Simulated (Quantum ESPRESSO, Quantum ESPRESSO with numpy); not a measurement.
# NaTlCl2 (invented, CuAu-ordered zincblende type): polar coupling, polarons and model mobilities, part 2 of 2

Aim: how strongly do carriers in NaTlCl2 (invented, CuAu-ordered zincblende type) couple to the lattice, and what mobility can be expected? The cell was relaxed beforehand at this level; its volume lies 9.8 % under that of the starting entry.

Quantum ESPRESSO 7.5; DFT LDA, scalar-relativistic, plane waves, GBRV ultrasoft pseudopotentials.

So far. Step 5 (Linear response at Γ): The principal values of the ε∞ are 2.87, 2.87 and 2.92. Mean Born charge (rows field, columns displacement), before the sum rule: Na1 1.04, Tl2 1.43, Cl3 -1.24 e. Step 6 (Modes, infrared intensities and the static constant): The highest mode in this list at Γ, 217.1 cm⁻¹, has its largest share on Na (61 % of the kinetic energy). The strongest infrared line lies at 118 cm⁻¹ (E X_5 W_3 I+R), followed by 217 (E X_5 W_3 I+R) and 180 (B_2 X_3 W_2 I+R).

## (7) Zone-centre modes with the field of longitudinal waves

File dynmat.in:

```
&input
   fildyn = 'g.dyn'
   asr = 'simple'
   fileig = 'dynmat.eig'
   q(1) = 1.0
   q(2) = 0.0
   q(3) = 0.0
/
```

Started as:

```
dynmat.x -in dynmat.in > dynmat.out
```

Output:

```text
[banner, memory and clock lines left out]
Program DYNMAT v.7.5

     Reading Dynamical Matrix from file g.dyn
     ...Force constants read
     ...epsilon and Z* read

     Polarizability (A^3 units)
     multiply by 0.613758 for Clausius-Mossotti correction
        19.868461    0.000000    0.000000
        -0.000000   19.868461    0.000000
         0.000000    0.000000   20.399453

     IR activities are in (D/A)^2/amu units

# mode   [cm-1]    [THz]      IR
    1     -0.00   -0.0000    0.0000
    2     -0.00   -0.0000    0.0000
    3      0.00    0.0000    0.0000
[...]
freq (    8) =       4.402762 [THz] =     146.860324 [cm-1]
[...]
freq (    9) =       4.799756 [THz] =     160.102635 [cm-1]
[...]
freq (   10) =       5.399264 [THz] =     180.100077 [cm-1]
[...]
freq (   11) =       6.508647 [THz] =     217.105082 [cm-1]
[...]
freq (   12) =       7.201845 [THz] =     240.227680 [cm-1]
[...]
(  0.235336   0.000000     0.000000   0.000000     0.000000   0.000000   )
 (  0.509124   0.000000     0.000000   0.000000    -0.000000   0.000000   )
 **************************************************************************
```

The job ended after 0.55 s (1 thread of Intel Xeon Platinum 8375C at 2.90GHz (Ice Lake), shared host; peak memory 0.15 GiB).

## (8) Zone-centre modes with the field of longitudinal waves

File dynmat.in:

```
&input
   fildyn = 'g.dyn'
   asr = 'simple'
   fileig = 'dynmat.eig'
   q(1) = 0.0
   q(2) = 0.0
   q(3) = 1.0
/
```

Started as:

```
dynmat.x -in dynmat.in > dynmat.out
```

Output:

```text
[banner, memory and clock lines left out]
Program DYNMAT v.7.5

     Reading Dynamical Matrix from file g.dyn
     ...Force constants read
     ...epsilon and Z* read

     Polarizability (A^3 units)
     multiply by 0.613758 for Clausius-Mossotti correction
        19.868461    0.000000    0.000000
        -0.000000   19.868461    0.000000
         0.000000    0.000000   20.399453

     IR activities are in (D/A)^2/amu units

# mode   [cm-1]    [THz]      IR
    1     -0.00   -0.0000    0.0000
    2      0.00    0.0000    0.0000
    3      0.00    0.0000    0.0000
[...]
freq (    8) =       3.745767 [THz] =     124.945326 [cm-1]
[...]
freq (    9) =       4.799756 [THz] =     160.102635 [cm-1]
[...]
freq (   10) =       6.508647 [THz] =     217.105082 [cm-1]
[...]
freq (   11) =       6.508647 [THz] =     217.105082 [cm-1]
[...]
freq (   12) =       6.759356 [THz] =     225.467845 [cm-1]
[...]
(  0.000000   0.000000    -0.000000   0.000000     0.406233   0.000000   )
 (  0.000000   0.000000    -0.000000   0.000000     0.406233   0.000000   )
 **************************************************************************
```

Run time: 0.55 s. Hardware: 1 thread; peak memory 0.15 GiB.

## (9) Models fed with these numbers

The masses and dielectric data now enter closed formulas: Feynman's polaron for polar coupling.

This step: DFT LDA, scalar-relativistic, plane waves, GBRV ultrasoft pseudopotentials (Quantum ESPRESSO with numpy post-processing).

Isotropic Froehlich model, one effective LO mode; binding, v, w, mass and radius near 0 K, while the mobility takes v and w at 300 K. Polarons, by row:

| carrier | Froehlich alpha | alpha hw (meV) | Feynman binding energy (meV) | v | w | model mass v²/w² (band masses) | radius (Å) | Hellwarth mobility at 300 K (cm²/Vs) |
| --- | --- | --- | --- | --- | --- | --- | --- | --- |
| electron | 3.02 | 73.5 | 77.2 | 3.38 | 2.5 | 1.83 | 25.1 | 14.7 |
| hole | 4.95 | 121 | 132 | 4 | 2.09 | 3.67 | 11.1 | 2.13 |

Polar modes alone. Table of electron mobility, Hellwarth polaron by temperature:

```csv
temperature (K),"electron mobility, Hellwarth polaron (cm²/Vs)"
100,54.8
150,27.5
200,20
300,14.7
400,12.6
500,11.4
700,9.92
```

Polar modes alone. Table of hole mobility, Hellwarth polaron by temperature:

| temperature (K) | hole mobility, Hellwarth polaron (cm²/Vs) |
| --- | --- |
| 100 | 7.2 |
| 150 | 3.57 |
| 200 | 2.67 |
| 300 | 2.13 |
| 400 | 1.95 |
| 500 | 1.84 |
| 700 | 1.71 |

Formulas: α = (e²/4πε₀ħ)(1/ε∞ − 1/ε₀)√(m/2ħω) with the density-of-states mass of one valley; Feynman's variational v and w at temperature (Ōsaka), with Hellwarth's mobility on the conductivity mass; acoustic rate ∝ D² kT g(E)/C; Brooks–Herring impurities; elastic rates added at each energy, and the polar term solved with its in-scattering on Rode's ladder of energies E ± ħω; hydrogenic level 13.6 eV · m/ε₀² on the conductivity mass.

The models took:

| Quantity | Value |
| --- | --- |
| masses from | DFT LDA, scalar-relativistic, plane waves, GBRV ultrasoft pseudopotentials  |
| coupling from | DFT LDA, scalar-relativistic, plane waves, GBRV ultrasoft pseudopotentials  |
| ε∞ | 2.888  |
| ε static | 6.146  |
| LO energy | 24.37 meV, effective (Hellwarth-Biaggio B) |
| longitudinal modulus | 20.3 GPa |
| potential reference | deepest semicore band  |
| electron DOS mass | 0.483 m_e, one valley and band |
| electron conductivity mass | 0.483 m_e |
| electron valleys or bands | 1  |
| hole DOS mass | 1.3 m_e, one valley and band |
| hole conductivity mass | 1.27 m_e |
| hole valleys or bands | 1  |

## (10) Results

```
electron polaron : α = 3.02, binding 77.2 meV, Hellwarth mobility (polar modes) 14.7 cm²/Vs at 300 K
hole polaron     : α = 4.95, binding 132 meV, Hellwarth mobility (polar modes) 2.13 cm²/Vs at 300 K
```

What this shows: Both carriers couple with intermediate strength, and form large polarons of raised mass. No relaxation-time mobility is given for the electron: its polar coupling is too strong for a scattering picture. No relaxation-time mobility is given for the hole: its polar coupling is too strong for a scattering picture. The continuum model cannot tell whether a carrier traps itself on a few atoms, as holes do in many halides and oxides. The pressure coefficient in the table follows from the strain along each axis, since pressure strains this cell unevenly. These are closed-form models on parabolic, isotropic bands, good for trends. They leave out intervalley, optical deformation and piezoelectric scattering, so where polar coupling is weak the mobilities can be several times too high, for holes up to ten times. Semilocal functionals usually give gaps that are too small, and light masses that are too light along with them. Spin–orbit coupling is left out, which can shift and split bands of the heavier elements. The structure was built on a prototype and is not known to exist; its stability against other structures was not tested. Below cubic symmetry pressure strains the axes unequally, so the pressure coefficient is built from the potentials along the axes and differs from −a/B.

[Launcher and loader lines and one remark on files are left out of these logs.]

[Logs are printed without paths, hosts, clocks, repeated set-up lines and the standing remarks that a program may print on its own settings, such as how far it seeks lower states.]

[Hosts, paths, dates, database ids (printed as entryN), source tags and the programs' standing remarks are cut or masked in the printed files.]
